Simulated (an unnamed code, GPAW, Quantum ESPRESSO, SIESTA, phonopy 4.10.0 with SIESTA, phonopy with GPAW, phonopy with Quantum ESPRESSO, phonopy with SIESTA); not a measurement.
# ScAlS3 (Pm-3m): frozen phonons in the unit cell, part 2 of 2

Aim: the zone-centre modes of ScAlS3 (Pm-3m) from the forces on displaced atoms, in more than one program.

Quantum ESPRESSO 7.5; DFT LDA, scalar-relativistic, plane waves, PseudoDojo norm-conserving pseudopotentials (first level; the others are named where they enter).

So far, highest optical zone-centre mode (no LO-TO term) (cm⁻¹): step 5 (from forces to phonons, Quantum ESPRESSO LDA (own cell)) 510; step 8 (force constants by phonopy, GPAW LDA (own cell)) 510.

The structure was built from a prototype and need not be the compound's stable phase.

**10. Displaced cells, SIESTA LDA SZP**

Strictly confined atomic orbitals (SZP) keep the basis small; forces then carry an error of the basis and a ripple from the real-space grid.

This step: DFT LDA, numerical atomic orbitals (SZP), PseudoDojo norm-conserving pseudopotentials converted to PSML (SIESTA 5.4.2).

Contents of forces.py:

```python
import os
import numpy as np
from ase.io import read, write
from ase.units import Rydberg
from ase.calculators.siesta import Siesta
from ase.calculators.siesta.parameters import Species
from glob import glob

def calculator(label):
    return Siesta(label='siesta', directory=label, command='mpirun -n 4 siesta < PREFIX.fdf > PREFIX.out', xc='PW92', basis_set='SZP',
                  energy_shift=0.005 * Rydberg, mesh_cutoff=800 * Rydberg, spin='non-polarized', pseudo_path=os.path.abspath('pseudo'), symlink_pseudos=True,
                  species=[Species(symbol=e, basis_set='SZP', pseudopotential=e + '.psml') for e in ['Sc', 'Al', 'S']],
                  fdf_arguments={'kgrid.MonkhorstPack': ['8 0 0 0.0', '0 8 0 0.0', '0 0 8 0.0'], 'SCF.DM.Tolerance': 1e-6, 'MaxSCFIterations': 200, 'SCF.MustConverge': True,
                                 'ElectronicTemperature': '0.1 eV', 'SCF.Mixer.Weight': 0.2, 'SCF.Mixer.History': 8, 'Diag.ParallelOverK': True,
                                 'Grid.CellSampling': ['0.5 0.5 0.0', '0.5 0.0 0.5', '0.0 0.5 0.5']})

forces = []
for name in sorted(glob('POSCAR-*')):
    atoms = read(name, format='vasp')
    atoms.calc = calculator(name.replace('POSCAR', 'disp'))
    forces.append(atoms.get_forces())
    print(name, 'energy', round(atoms.get_potential_energy(), 6), 'eV  largest force', round(float(abs(forces[-1]).max()), 5), 'eV/A', flush=True)
np.save('forces.npy', np.array(forces))
```

Contents of POSCAR:

```
Sc Al S 
 1.0000000000000000
     4.4977456999999985    0.0000000000000000    0.0000000000000000
     0.0000000000000000    4.4977456999999985    0.0000000000000000
     0.0000000000000000    0.0000000000000000    4.4977456999999985
 Sc  Al  S  
   1   1   3
Direct
  0.0000000000000000  0.0000000000000000  0.0000000000000000
  0.5000000000000000  0.5000000000000000  0.5000000000000000
  0.5000000000000000  0.5000000000000000  0.0000000000000000
  0.5000000000000000  0.0000000000000000  0.5000000000000000
  0.0000000000000000  0.5000000000000000  0.5000000000000000
```

Contents of displace.py:

```python
import phonopy
from phonopy.interface.calculator import read_crystal_structure, write_supercells_with_displacements

cell, info = read_crystal_structure('POSCAR', interface_mode='vasp')
ph = phonopy.Phonopy(cell, supercell_matrix=[1, 1, 1], primitive_matrix='P')
ph.generate_displacements(distance=0.03)
write_supercells_with_displacements('vasp', ph.supercell, ph.supercells_with_displacements)
ph.save('phonopy_disp.yaml')
print(len(ph.supercells_with_displacements), 'displaced supercells of', len(ph.supercell), 'atoms')
```

Command:

```bash
python displace.py
python forces.py
```

Numbers from this step:

```
net force left over, by displaced cell : 1.60e-4, 0, 1.90e-4 eV/Å
```

The largest force components lie between 0.16 and 0.52 eV/Å.

**11. From forces to phonons, SIESTA LDA SZP**

Contents of phonons.py:

```python
import numpy as np
import phonopy

ph = phonopy.load('phonopy_disp.yaml', produce_fc=False, is_nac=False)
f = np.load('forces.npy')
ph.forces = f - f.mean(axis=1, keepdims=True)
ph.produce_force_constants()
ph.symmetrize_force_constants()
ph.run_qpoints([[0, 0, 0]])
print('THz', np.round(ph.qpoints.frequencies[0], 3))
ph.set_irreps([0, 0, 0], degeneracy_tolerance=0.05)
ph.show_irreps()
```

Command:

```bash
python phonons.py
```

Worked out from the results:

* highest optical zone-centre mode (no LO-TO term): 578.3 cm⁻¹
* lowest optical zone-centre mode: -242.1 cm⁻¹

No LO-TO term; unit eigenvectors of the mass-weighted matrix. The modes at Γ (shares of kinetic energy by element, %) (negative means imaginary):

```tsv
mode	frequency (cm⁻¹)	symmetry	Sc %	Al %	S %
1	-242.1	T1u	56	1	44
2	-242.1	T1u	56	1	44
3	-242.1	T1u	56	1	44
4	-208.3	T2u	0	0	100
5	-208.3	T2u	0	0	100
6	-208.3	T2u	0	0	100
7	0.0	T1u	27	16	57
8	0.0	T1u	27	16	57
9	0.0	T1u	27	16	57
10	79.3	T1u	17	43	39
11	79.3	T1u	17	43	39
12	79.3	T1u	17	43	39
13	578.3	T1u	0	40	60
14	578.3	T1u	0	40	60
15	578.3	T1u	0	40	60
```

Displacements in mode 3 (-242.1 cm⁻¹), the largest set to 1:
```
Sc1 -0.04  0.04  1.00
Al2 -0.01  0.00  0.13
S3   0.03 -0.03 -0.04
S4   0.03  0.00 -0.74
S5   0.00 -0.03 -0.74
```

Displacements in mode 11 (79.3 cm⁻¹), the largest set to 1:
```
Sc1 -0.49 -0.02 -0.12
Al2  1.00  0.04  0.25
S3  -0.41 -0.02  0.17
S4  -0.41  0.03 -0.10
S5   0.66 -0.02 -0.10
```

The highest optical mode goes from 510 cm⁻¹ in the first level to 578 cm⁻¹ in the same cell.

**12. Side by side: Quantum ESPRESSO LDA PseudoDojo 70 (own cell) and SIESTA LDA SZP**

Numbers from this step:

```
root-mean-square difference : 36.51 cm⁻¹
largest difference          : 68.78 cm⁻¹
```

Optical modes, paired by symmetry label. Frequencies side by side, by row:

```tsv
q (reciprocal lattice)	mode	Quantum ESPRESSO LDA PseudoDojo 70 (own cell) (cm⁻¹)	SIESTA LDA SZP (cm⁻¹)
0 0 0	1	-236.5	-242.1
0 0 0	2	-236.5	-242.1
0 0 0	3	-236.5	-242.1
0 0 0	4	-205.5	-208.3
0 0 0	5	-205.5	-208.3
0 0 0	6	-205.5	-208.3
0 0 0	10	103	79.29
0 0 0	11	103	79.29
0 0 0	12	103	79.29
0 0 0	13	509.5	578.3
0 0 0	14	509.5	578.3
0 0 0	15	509.5	578.3
```

The largest difference on the solved modes is 68.8 cm⁻¹, 13 % of the first level's highest frequency, on a mode that goes from 510 to 578 cm⁻¹.

**13. The ladder**

Results are set side by side.

Optical modes at the zone centre, no LO-TO term. Levels:

```tsv
level	volume (Å³/atom)	highest (cm⁻¹)	median (cm⁻¹)	lowest optical (cm⁻¹)	imaginary modes
Quantum ESPRESSO LDA PseudoDojo 70 (own cell)	18.2	509.5	-51.3	-236.5	6
GPAW LDA 500 (own cell)	18.28	510.2	-52.1	-236.8	6
SIESTA LDA SZP	18.2	578.3	-64.5	-242.1	6
```

The highest mode spans 509.5 to 578.3 cm⁻¹ over the rows.

**14. What came out**

- space group after relaxation: Pm-3m
- highest and lowest optical mode, Quantum ESPRESSO LDA PseudoDojo 70 (own cell): 510 and -236 cm⁻¹
- highest and lowest optical mode, GPAW LDA 500 (own cell): 510 and -237 cm⁻¹
- highest and lowest optical mode, SIESTA LDA SZP: 578 and -242 cm⁻¹
- highest optical zone-centre mode (no LO-TO term) (first level): 509.5 cm⁻¹

What this shows: With Quantum ESPRESSO LDA the optical modes of ScAlS3 at the zone centre run from 237i to 510 cm⁻¹, so the structure is a saddle point at this level. In the first level's cell, SIESTA LDA SZP misses Quantum ESPRESSO LDA PseudoDojo 70 by 7.2 % of its highest frequency (root mean square). Each in its own relaxed cell, GPAW LDA 500 misses Quantum ESPRESSO LDA PseudoDojo 70 by 0.18 % of its highest frequency (root mean square). GPAW LDA 500 (own cell) and SIESTA LDA SZP stand 7.0 % apart by the same measure. Imaginary modes count as negative numbers here; near zero a small change of the force constants moves a frequency far, so these shares overstate differences in soft modes and another measure could rank the levels otherwise. Where modes are paired by rank, a crossing of modes can hide larger changes than these shares show. Every level has imaginary modes at the zone centre, so this structure is a saddle point. These are harmonic frequencies at zero temperature: anharmonic shifts and linewidths and thermal expansion are left out. In a metal the frequencies hang on the k mesh and the smearing, most of all near Kohn anomalies. The unnamed code's run uses PAW files made for PBE under another functional. The structure is a hypothetical one, built on a prototype. The electrons are smeared by 0.1 eV in the forces, which acts like an electron temperature; in a metal or semimetal, modes can move by several per cent with it and with the k mesh.

[Host names and launcher messages were left out of these logs when they were recorded.]

[Logs are printed without paths, hosts, clocks, repeated set-up lines and the standing remarks that a program may print on its own settings, such as how far it seeks lower states.]

[Hosts, paths, dates, database ids (printed as entryN), source tags and the programs' standing remarks are cut or masked in the printed files.]
